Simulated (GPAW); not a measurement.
## Geometry or basis: what sets the conductance of ethene-1,2-dithiol between two Al chains

How well does ethene-1,2-dithiol between two Al chains conduct once its atoms have relaxed, and how much do cheaper levels lose?

Program: GPAW 26.7.0. Level of theory: GPAW LCAO, PAW setups; relaxation of the junction within the symmetry of its start, lead ends held, in the first sound run; inputs show where later runs differ. Results are calculated unless marked as measured.

## 1. Starting point

The cell holds 20 atoms: 14 Al, 2 S, 2 H and 2 C. Its edges and angles: a = 9.336 Å, b = 9.000 Å, c = 37.842 Å, α = 90.0°, β = 90.0°, γ = 90.0°. Regions: left lead, 7 atoms (7 Al); channel, 6 atoms (2 S, 2 H and 2 C); right lead, 7 atoms (7 Al). Vacuum lies along a and b. The structure is stacked along c, and the current runs across the ab planes.

## 2. Relaxing the atoms

Transmission follows bond lengths closely, so the atoms between the held lead ends are relaxed first, within whatever symmetry the start has.

run.py reads:

```python
import json
from ase import Atoms
from ase.constraints import FixAtoms
from ase.optimize import BFGS
from gpaw import GPAW, FermiDirac

device = Atoms(
    ['Al', 'Al', 'Al', 'Al', 'Al', 'Al', 'Al', 'S', 'H', 'C', 'C', 'H', 'S', 'Al', 'Al', 'Al', 'Al', 'Al', 'Al', 'Al'],
    positions=[
        [4.66796, 4.50000, 1.20000],
        [4.66796, 4.50000, 3.60000],
        [4.66796, 4.50000, 6.00000],
        [4.66796, 4.50000, 8.40000],
        [4.66796, 4.50000, 10.80000],
        [4.66796, 4.50000, 13.20000],
        [4.66796, 4.50000, 15.60000],
        [3.25000, 4.50000, 17.28208],
        [6.00313, 4.50000, 18.14761],
        [4.00334, 4.50000, 18.84045],
        [5.33257, 4.50000, 19.00164],
        [3.33278, 4.50000, 19.69449],
        [6.08592, 4.50000, 20.56001],
        [4.66796, 4.50000, 22.24209],
        [4.66796, 4.50000, 24.64209],
        [4.66796, 4.50000, 27.04209],
        [4.66796, 4.50000, 29.44209],
        [4.66796, 4.50000, 31.84209],
        [4.66796, 4.50000, 34.24209],
        [4.66796, 4.50000, 36.64209]],
    cell=[[9.33592, 0.0, 0.0], [0.0, 9.0, 0.0], [0.0, 0.0, 37.84209]],
    pbc=True)

device.set_constraint(FixAtoms([0, 1, 2, 3, 4, 5, 14, 15, 16, 17, 18, 19]))
device.calc = GPAW(mode='lcao', basis='dzp', xc='PBE', h=0.18,
                   kpts={'size': (1, 1, 2), 'gamma': True},
                   symmetry={'tolerance': 1e-3, 'extra_ids': [1, 1, 1, 1, 1, 1, 0, 0, 0, 0, 0, 0, 0, 0, 1, 1, 1, 1, 1, 1]},
                   occupations=FermiDirac(0.1), maxiter=250,
                   mixer=dict(beta=0.1, nmaxold=8, weight=100.0),
                   convergence=dict(density=0.0001), txt='relax.txt')
path = []
opt = BFGS(device, maxstep=0.15)
opt.attach(lambda: path.append((device.get_potential_energy(), device.positions.tolist(), device.get_forces().tolist())))
relaxed = bool(opt.run(fmax=0.05, steps=50))
json.dump(dict(relaxed=relaxed, path=path, positions=device.positions.tolist(), moments=device.get_magnetic_moments().tolist(),
               forces=device.get_forces(apply_constraint=False).tolist()), open('result.json', 'w'))
```

The run is started by

```
OMP_NUM_THREADS=1 OPENBLAS_NUM_THREADS=1 python run.py
```

Log:

```text
Step          Energy          fmax
BFGS:    0      -56.498749        1.494991
BFGS:    1      -56.593707        1.214692
BFGS:    2      -56.696253        0.689711
BFGS:    3      -56.735765        0.545631
BFGS:    4      -56.757127        0.426882
BFGS:    5      -56.781934        0.368735
BFGS:    6      -56.794733        0.337369
BFGS:    7      -56.807876        0.236109
BFGS:    8      -56.812975        0.239694
BFGS:    9      -56.824505        0.319586
BFGS:   10      -56.838596        0.405441
BFGS:   11      -56.861670        0.623200
BFGS:   12      -56.879713        0.680100
BFGS:   13      -56.911070        0.474705
BFGS:   14      -56.949147        0.825940
BFGS:   15      -56.964849        0.594271
[...]
BFGS:   19      -57.074037        0.729145
BFGS:   20      -57.109470        0.748180
BFGS:   21      -57.152405        0.569054
BFGS:   22      -57.200222        0.302387
BFGS:   23      -57.209725        0.271101
BFGS:   24      -57.211784        0.266344
BFGS:   25      -57.217305        0.108634
BFGS:   26      -57.217830        0.016591
```

The job ended after 34 min (1 thread of Intel Xeon Platinum 8488C (Sapphire Rapids), shared host; peak memory 1.7 GiB).

Relaxation path (22 of 27):

```tsv
step	energy less that of the first step (eV)	largest force (eV/Å)
1	0.0000	1.4950
2	-0.0936	1.2147
3	-0.1922	0.6897
5	-0.2482	0.4269
6	-0.2687	0.3687
7	-0.2790	0.3374
8	-0.2896	0.2361
10	-0.3034	0.3196
11	-0.3161	0.4054
12	-0.3381	0.6232
13	-0.3565	0.6801
15	-0.4307	0.8259
16	-0.4470	0.5943
17	-0.4702	0.3418
18	-0.4908	0.4217
20	-0.5666	0.7291
21	-0.6047	0.7482
22	-0.6480	0.5691
23	-0.6965	0.3024
25	-0.7089	0.2663
26	-0.7149	0.1086
27	-0.7154	0.0166
```

The atoms that moved most (Å):

```tsv
atom	dx	dy	dz	length
Al7	0.980	0.000	0.049	0.982
Al14	-0.980	0.000	-0.049	0.982
S8	0.468	0.000	-0.418	0.628
S13	-0.468	0.000	0.418	0.628
H9	0.205	0.000	0.489	0.531
H12	-0.205	0.000	-0.489	0.531
C10	0.063	0.000	-0.237	0.245
C11	-0.063	0.000	0.237	0.245
```

The relaxed structure:

```cif
data_structure
_symmetry_space_group_name_H-M 'P 1'
_symmetry_Int_Tables_number 1
_cell_length_a 9.3359
_cell_length_b 9.0000
_cell_length_c 37.8421
_cell_angle_alpha 90.000
_cell_angle_beta 90.000
_cell_angle_gamma 90.000
_cell_volume 3179.62
loop_
_atom_site_label
_atom_site_type_symbol
_atom_site_fract_x
_atom_site_fract_y
_atom_site_fract_z
_atom_site_occupancy
Al1 Al 0.50000 0.50000 0.03171 1
Al2 Al 0.50000 0.50000 0.09513 1
Al3 Al 0.50000 0.50000 0.15855 1
Al4 Al 0.50000 0.50000 0.22198 1
Al5 Al 0.50000 0.50000 0.28540 1
Al6 Al 0.50000 0.50000 0.34882 1
Al7 Al 0.60501 0.50000 0.41353 1
S8 S 0.39823 0.50000 0.44563 1
H9 H 0.66496 0.50000 0.49249 1
C10 C 0.43552 0.50000 0.49161 1
C11 C 0.56448 0.50000 0.50839 1
H12 H 0.33504 0.50000 0.50751 1
S13 S 0.60177 0.50000 0.55437 1
Al14 Al 0.39499 0.50000 0.58647 1
Al15 Al 0.50000 0.50000 0.65118 1
Al16 Al 0.50000 0.50000 0.71460 1
Al17 Al 0.50000 0.50000 0.77802 1
Al18 Al 0.50000 0.50000 0.84145 1
Al19 Al 0.50000 0.50000 0.90487 1
Al20 Al 0.50000 0.50000 0.96829 1
```

The relaxation lowered the energy of the cell by 0.715 eV (energies extrapolated to zero smearing; the optimiser's log prints free energies). The largest force left on a free atom is 0.017 eV/Å.

## 3. Double-zeta polarised basis

Localised orbitals split the wire into layers that couple to their neighbours alone, which is what the Green's function method needs; double zeta with polarisation is the usual level for numbers.

This step: GPAW LCAO, PAW setups; Landauer transmission from Green's functions with principal layers (ASE), zero bias (GPAW 26.7.0).

run.py reads:

```python
import json
import numpy as np
from ase import Atoms
from ase.transport.calculators import TransportCalculator
from gpaw import GPAW, FermiDirac
from gpaw.lcao.tools import get_lcao_hamiltonian
from scipy.linalg import eigh

# The junction with lead layers at both ends, along the third cell vector
device = Atoms(
    ['Al', 'Al', 'Al', 'Al', 'Al', 'Al', 'Al', 'S', 'H', 'C', 'C', 'H', 'S', 'Al', 'Al', 'Al', 'Al', 'Al', 'Al', 'Al'],
    positions=[
        [4.66796, 4.50000, 1.20000],
        [4.66796, 4.50000, 3.60000],
        [4.66796, 4.50000, 6.00000],
        [4.66796, 4.50000, 8.40000],
        [4.66796, 4.50000, 10.80000],
        [4.66796, 4.50000, 13.20000],
        [5.64834, 4.50000, 15.64902],
        [3.71786, 4.50000, 16.86358],
        [6.20801, 4.50000, 18.63703],
        [4.06596, 4.50000, 18.60358],
        [5.26995, 4.50000, 19.23851],
        [3.12790, 4.50000, 19.20507],
        [5.61806, 4.50000, 20.97851],
        [3.68758, 4.50000, 22.19307],
        [4.66796, 4.50000, 24.64209],
        [4.66796, 4.50000, 27.04209],
        [4.66796, 4.50000, 29.44209],
        [4.66796, 4.50000, 31.84209],
        [4.66796, 4.50000, 34.24209],
        [4.66796, 4.50000, 36.64209]],
    cell=[[9.33592, 0.0, 0.0], [0.0, 9.0, 0.0], [0.0, 0.0, 37.84209]],
    pbc=True)

# One principal layer of the lead: the first 4 atoms of the device
lead = Atoms(
    ['Al', 'Al', 'Al', 'Al'],
    positions=[
        [4.66796, 4.50000, 1.20000],
        [4.66796, 4.50000, 3.60000],
        [4.66796, 4.50000, 6.00000],
        [4.66796, 4.50000, 8.40000]],
    cell=[[9.33592, 0.0, 0.0], [0.0, 9.0, 0.0], [0.0, 0.0, 9.6]],
    pbc=True)

settings = dict(mode='lcao', basis='dzp', xc='PBE', h=0.2,
                occupations=FermiDirac(0.1), maxiter=250,
                mixer=dict(beta=0.1, nmaxold=8, weight=100.0),
                convergence=dict(density=0.0001))
energies = np.arange(-2, 2 + 1e-9, 0.025)
eta = 0.0001
n1, n2 = 1, 1
# k and -k transmit alike, so half of the mesh across the current serves
mesh = [(i, j) for i in range(n1) for j in range(n2) if (i, j) <= (-i % n1, -j % n2)]
weights = np.array([1 if (i, j) == (-i % n1, -j % n2) else 2 for i, j in mesh]) / (n1 * n2)

# [... helper functions left out ...]
fermi_lead = ground_state(lead, (1, 1, 12), 'lead.txt')
fermi_device = ground_state(device, (1, 1, 2), 'device.txt')
# [... loop over the mesh left out, but for ...]
        # Shift the lead onto the potential of the device's first layer
        shift = ((H[:, 0, 0] - H0[:, 0, 0]) / S0[0, 0]).real.mean()
# [...]
kT = 8.617333e-5 * 300
bias = [0.1, 0.2, 0.5, 1.0, 1.5, 2.0]
# [... integrals and printing left out ...]
```

Log:

```text
basis functions: device 244, principal layer 52
Fermi level: lead -3.1648 eV, device -3.1098 eV; lead shifted by 0.0147 eV
largest coupling past the next layer 1.26e-15 eV, largest misfit of the first layer 0.066 eV
  E-E_F (eV)   T (one spin)  channels
    -2.000    2.4100e-05    1.0000
    -1.975    9.0975e-06    1.0000
    -1.950    1.3252e-04    1.0000
    -1.925    4.2279e-04    1.0000
    -1.900    9.0838e-04    1.0000
    -1.875    1.6158e-03    1.0000
    -1.850    2.5671e-03    1.0000
    -1.825    3.7765e-03    1.0000
    -1.800    5.2472e-03    1.0000
    -1.775    6.9674e-03    1.0000
    -1.750    8.9073e-03    1.0000
    -1.725    1.1017e-02    1.0000
    -1.700    1.3225e-02    1.0000
    -1.675    1.5441e-02    1.0000
    -1.650    1.7562e-02    1.0000
    -1.625    1.9474e-02    1.0000
[...]
1.825    3.6835e-01    3.0000
     1.850    3.7270e-01    3.0000
     1.875    3.7638e-01    3.0000
     1.900    3.7938e-01    3.0000
     1.925    3.8169e-01    3.0000
     1.950    3.8332e-01    3.0000
     1.975    3.8426e-01    3.0000
     2.000    3.8453e-01    3.0000
conductance at 300 K: 0.18928 G0 a cell; thermopower 41.64 uV/K
current from the zero-bias T(E) at 0.1 V: 1.4985 uA
current from the zero-bias T(E) at 0.2 V: 3.2145 uA
current from the zero-bias T(E) at 0.5 V: 12.164 uA
current from the zero-bias T(E) at 1.0 V: 18.016 uA
current from the zero-bias T(E) at 1.5 V: 19.272 uA
current from the zero-bias T(E) at 2.0 V: 20.977 uA
```

It took 90 s on 1 thread; peak memory 1.3 GiB.

This step gave:

```yaml
conductance: 0.1893 G₀
thermopower: 41.64 μV/K
largest_coupling_past_the_next_principal_layer: 1.26e-15 eV
largest_misfit_of_the_first_principal_layer: 0.06593 eV
shift_that_aligns_the_lead: 0.01470 eV
basis_functions_of_the_junction: 244
basis_functions_of_a_principal_layer: 52
transmission_at_the_fermi_level_one_spin: 0.1797
open_channels_of_the_lead_at_the_fermi_level_one_spin: 2
```

One spin. Table of transmission, zone mean by energy, zero at the Fermi level:

```tsv
energy (eV)	transmission, zone mean
-2.000	2.4e-5
-1.900	9.1e-4
-1.800	0.00525
-1.700	0.0132
-1.600	0.0211
-1.500	0.0225
-1.400	0.0151
-1.300	0.00237
-1.200	1.3e-10
-1.100	1.5e-11
-1.000	4.9e-12
-0.900	2.5e-12
-0.800	1.8e-12
-0.700	1.8e-12
-0.600	2.3e-12
-0.500	5.2e-12
-0.400	1.3e-9
-0.300	0.636
-0.250	1.02
-0.200	0.923
-0.100	0.330
0.000	0.180
0.100	0.117
0.200	0.0839
0.300	0.0677
0.400	0.0609
0.500	0.0597
0.600	0.0624
0.700	0.0682
0.800	0.0773
0.900	0.0900
1.000	0.107
1.100	0.130
1.200	0.157
1.300	0.190
1.400	0.227
1.500	0.266
1.600	0.304
1.700	0.337
1.800	0.363
1.900	0.379
2.000	0.385
```

Crossings of the lead's bands, unfolded to its shortest repeat. The open channels, zone mean by energy, zero at the Fermi level:

```tsv
energy (eV)	open channels, zone mean
-2.000	1
-1.800	1
-1.600	1
-1.400	1
-1.200	0
-1.000	0
-0.800	0
-0.600	0
-0.400	0
-0.200	2
0.000	2
0.200	2
0.400	2
0.600	2
0.800	2
1.000	3
1.200	3
1.400	3
1.600	3
1.800	3
2.000	3
```

Not self-consistent under bias; the bias window is split evenly. The current through one cell, from the zero-bias transmission by bias:

```tsv
bias (V)	current through one cell, from the zero-bias transmission (μA)
0.100	1.50
0.200	3.21
0.500	12.2
1.000	18.0
1.500	19.3
2.000	21.0
```

The transmission of the three most open eigenchannels by energy, zero at the Fermi level:

```tsv
energy (eV)	channel 1	channel 2	channel 3
-2.000	2.4e-5	0	0
-1.900	9.1e-4	0	0
-1.800	0.00525	0	0
-1.700	0.0132	0	0
-1.600	0.0211	0	0
-1.500	0.0225	0	0
-1.400	0.0151	0	0
-1.300	0.00237	0	0
-1.200	1.3e-10	0	0
-1.100	1.5e-11	0	0
-1.000	4.9e-12	0	0
-0.900	2.5e-12	0	0
-0.800	1.8e-12	0	0
-0.700	1.7e-12	0	0
-0.600	2.3e-12	0	0
-0.500	5.0e-12	0	0
-0.400	7.1e-10	5.9e-10	0
-0.300	0.620	0.0164	0
-0.200	0.885	0.0383	0
-0.100	0.271	0.0586	0
0.000	0.120	0.0600	0
0.100	0.0651	0.0517	0
0.200	0.0449	0.0390	0
0.300	0.0417	0.0259	0
0.400	0.0417	0.0192	0
0.500	0.0442	0.0155	0
0.600	0.0490	0.0133	0
0.700	0.0562	0.0120	0
0.800	0.0661	0.0112	1.0e-12
0.900	0.0792	0.0108	2.8e-11
1.000	0.0964	0.0106	2.7e-4
1.100	0.118	0.0104	9.1e-4
1.200	0.145	0.0104	0.00188
1.300	0.176	0.0105	0.00324
1.400	0.211	0.0108	0.00506
1.500	0.248	0.0112	0.00737
1.600	0.282	0.0117	0.0102
1.700	0.312	0.0135	0.0123
1.800	0.333	0.0173	0.0131
1.900	0.344	0.0216	0.0140
2.000	0.343	0.0262	0.0151
```

Couplings past the next layer reach 1.3e-15 eV, small enough to drop; the matrix elements of the cell's first layer differ from the bulk lead's by up to 0.066 eV. That layer keeps its own values in the calculation, and only beyond it is the lead taken as perfect. The Fermi levels of lead and junction count from different zeros of potential, one for each periodic cell; with both set to zero, the small remaining shift is what aligns them. By hand: G = 0.1893 × 77.48 μS = 14.7 μS, a resistance of 68.2 kΩ; at 0.1 V a linear junction would pass 1.47 μA, and the integral over the bias window gives 1.50 μA. Mott's formula, S = -(π²/3)(k_B²T/e) d ln T/dE, has the prefactor 7.33 μV/K·eV at 300 K; T = 0.2035 at -0.025 eV and 0.1599 at 0.025 eV give a slope of -4.82 per eV and S = 35.3 μV/K, beside 41.6 μV/K from the thermal integral, which interpolates the same grid.

## 4. GPAW, szp: basis = "szp(dzp)"

One radial function a shell plus polarisation makes the matrices smaller; the question is what that costs.

Edit run.py of step 3 so:

```diff
@@ -46,3 +46,3 @@
 
-settings = dict(mode='lcao', basis='dzp', xc='PBE', h=0.2,
+settings = dict(mode='lcao', basis='szp(dzp)', xc='PBE', h=0.2,
                 occupations=FermiDirac(0.1), maxiter=250,
```

Log:

```text
basis functions: device 170, principal layer 36
Fermi level: lead -3.6250 eV, device -3.5221 eV; lead shifted by 0.0204 eV
largest coupling past the next layer 1.40e-15 eV, largest misfit of the first layer 0.073 eV
  E-E_F (eV)   T (one spin)  channels
    -2.000    4.1182e-05    1.0000
    -1.975    1.5318e-06    1.0000
    -1.950    8.7566e-05    1.0000
    -1.925    3.2052e-04    1.0000
    -1.900    7.1903e-04    1.0000
    -1.875    1.2971e-03    1.0000
    -1.850    2.0614e-03    1.0000
    -1.825    3.0094e-03    1.0000
    -1.800    4.1263e-03    1.0000
    -1.775    5.3836e-03    1.0000
    -1.750    6.7385e-03    1.0000
    -1.725    8.1342e-03    1.0000
    -1.700    9.5023e-03    1.0000
    -1.675    1.0766e-02    1.0000
    -1.650    1.1848e-02    1.0000
    -1.625    1.2670e-02    1.0000
[...]
1.825    4.8238e-01    3.0000
     1.850    4.8971e-01    3.0000
     1.875    4.9627e-01    3.0000
     1.900    5.0204e-01    3.0000
     1.925    5.0699e-01    3.0000
     1.950    5.1113e-01    3.0000
     1.975    5.1445e-01    3.0000
     2.000    5.1695e-01    3.0000
conductance at 300 K: 0.18827 G0 a cell; thermopower 40.39 uV/K
current from the zero-bias T(E) at 0.1 V: 1.4861 uA
current from the zero-bias T(E) at 0.2 V: 3.162 uA
current from the zero-bias T(E) at 0.5 V: 11.954 uA
current from the zero-bias T(E) at 1.0 V: 18.821 uA
current from the zero-bias T(E) at 1.5 V: 20.15 uA
current from the zero-bias T(E) at 2.0 V: 22.081 uA
```

It took 79 s on 1 thread; peak memory 1.3 GiB.

Numbers from this step:

```
conductance                                    : 0.1883 G₀
thermopower                                    : 40.39 μV/K
largest coupling past the next principal layer : 1.40e-15 eV
largest misfit of the first principal layer    : 0.07288 eV
shift that aligns the lead                     : 0.02037 eV
basis functions of the junction                : 170
basis functions of a principal layer           : 36
transmission at the Fermi level (one spin)     : 0.1802
```

One spin. Table of transmission, zone mean by energy, zero at the Fermi level:

```tsv
energy (eV)	transmission, zone mean
-2.000	4.1e-5
-1.800	0.00413
-1.600	0.0132
-1.400	0.00329
-1.200	1.4e-11
-1.000	1.8e-12
-0.800	1.0e-12
-0.600	1.8e-12
-0.400	9.3e-11
-0.225	1.01
-0.200	0.899
0.000	0.180
0.200	0.0816
0.400	0.0615
0.600	0.0656
0.800	0.0852
1.000	0.125
1.200	0.193
1.400	0.286
1.600	0.389
1.800	0.474
2.000	0.517
```

Crossings of the lead's bands, unfolded to its shortest repeat. Table of open channels, zone mean by energy, zero at the Fermi level:

```tsv
energy (eV)	open channels, zone mean
-2.000	1
-1.900	1
-1.800	1
-1.700	1
-1.600	1
-1.500	1
-1.400	1
-1.300	0
-1.200	0
-1.100	0
-1.000	0
-0.900	0
-0.800	0
-0.700	0
-0.600	0
-0.500	0
-0.400	0
-0.300	2
-0.200	2
-0.100	2
0.000	2
0.100	2
0.200	2
0.300	2
0.400	2
0.500	2
0.600	2
0.700	2
0.800	3
0.900	3
1.000	3
1.100	3
1.200	3
1.300	3
1.400	3
1.500	3
1.600	3
1.700	3
1.800	3
1.900	3
2.000	3
```

Not self-consistent under bias; the bias window is split evenly. The current through one cell, from the zero-bias transmission by bias:

```tsv
bias (V)	current through one cell, from the zero-bias transmission (μA)
0.100	1.49
0.200	3.16
0.500	12.0
1.000	18.8
1.500	20.2
2.000	22.1
```

Transmission of the three most open eigenchannels against energy, zero at the Fermi level:

```tsv
energy (eV)	channel 1	channel 2	channel 3
-2.000	4.1e-5	0	0
-1.900	7.2e-4	0	0
-1.800	0.00413	0	0
-1.700	0.00950	0	0
-1.600	0.0132	0	0
-1.500	0.0112	0	0
-1.400	0.00329	0	0
-1.300	1.5e-10	0	0
-1.200	1.4e-11	0	0
-1.100	3.8e-12	0	0
-1.000	1.8e-12	0	0
-0.900	1.2e-12	0	0
-0.800	1.0e-12	0	0
-0.700	1.1e-12	0	0
-0.600	1.8e-12	0	0
-0.500	4.5e-12	0	0
-0.400	8.7e-11	5.8e-12	0
-0.300	0.987	0.0101	0
-0.200	0.871	0.0277	0
-0.100	0.267	0.0507	0
0.000	0.126	0.0544	0
0.100	0.0675	0.0475	0
0.200	0.0427	0.0390	0
0.300	0.0413	0.0254	0
0.400	0.0429	0.0186	0
0.500	0.0467	0.0149	0
0.600	0.0528	0.0128	0
0.700	0.0618	0.0114	1.4e-12
0.800	0.0743	0.0108	2.0e-5
0.900	0.0916	0.0106	1.6e-4
1.000	0.115	0.0104	4.4e-4
1.100	0.144	0.0102	9.2e-4
1.200	0.181	0.0102	0.00167
1.300	0.224	0.0104	0.00278
1.400	0.271	0.0107	0.00429
1.500	0.320	0.0110	0.00627
1.600	0.368	0.0115	0.00875
1.700	0.412	0.0121	0.0117
1.800	0.446	0.0152	0.0128
1.900	0.469	0.0192	0.0136
2.000	0.479	0.0235	0.0146
```

The conductance, 0.188 G₀, lies 0.5 % below that of the dzp run.

## 5. GPAW, sz: basis = "sz(dzp)"

The minimal basis is the cheapest rung: no second zeta and no polarisation.

Edit run.py of step 4 so:

```diff
@@ -46,3 +46,3 @@
 
-settings = dict(mode='lcao', basis='szp(dzp)', xc='PBE', h=0.2,
+settings = dict(mode='lcao', basis='sz(dzp)', xc='PBE', h=0.2,
                 occupations=FermiDirac(0.1), maxiter=250,
```

Log:

```text
basis functions: device 74, principal layer 16
Fermi level: lead -3.8741 eV, device -3.7310 eV; lead shifted by 0.0290 eV
largest coupling past the next layer 1.02e-15 eV, largest misfit of the first layer 0.095 eV
  E-E_F (eV)   T (one spin)  channels
    -2.000    5.0401e-05    1.0000
    -1.975    2.7735e-04    1.0000
    -1.950    7.2209e-04    1.0000
[...]
1.975    4.1956e-01    3.0000
     2.000    4.2402e-01    3.0000
conductance at 300 K: 0.22817 G0 a cell; thermopower 45.44 uV/K
current from the zero-bias T(E) at 0.1 V: 1.807 uA
current from the zero-bias T(E) at 0.2 V: 3.8733 uA
current from the zero-bias T(E) at 0.5 V: 13.769 uA
current from the zero-bias T(E) at 1.0 V: 22.215 uA
current from the zero-bias T(E) at 1.5 V: 23.523 uA
current from the zero-bias T(E) at 2.0 V: 25.314 uA
```

Run time: 70 s. Hardware: 1 thread; peak memory 1.2 GiB.

This step gave:

* conductance: 0.2282 G₀
* thermopower: 45.44 μV/K
* largest coupling past the next principal layer: 1.02e-15 eV
* largest misfit of the first principal layer: 0.09528 eV
* shift that aligns the lead: 0.02898 eV
* basis functions of the junction: 74
* basis functions of a principal layer: 16
* transmission at the Fermi level (one spin): 0.2161

The conductance, 0.228 G₀, lies 21 % above that of the dzp run.

(Part 1 of 2 ends here.)

[Logs are printed without paths, hosts, clocks, repeated set-up lines and the standing remarks that a program may print on its own settings, such as how far it seeks lower states.]

[Hosts, paths, dates, database ids (printed as entryN), source tags and the programs' standing remarks are cut or masked in the printed files.]
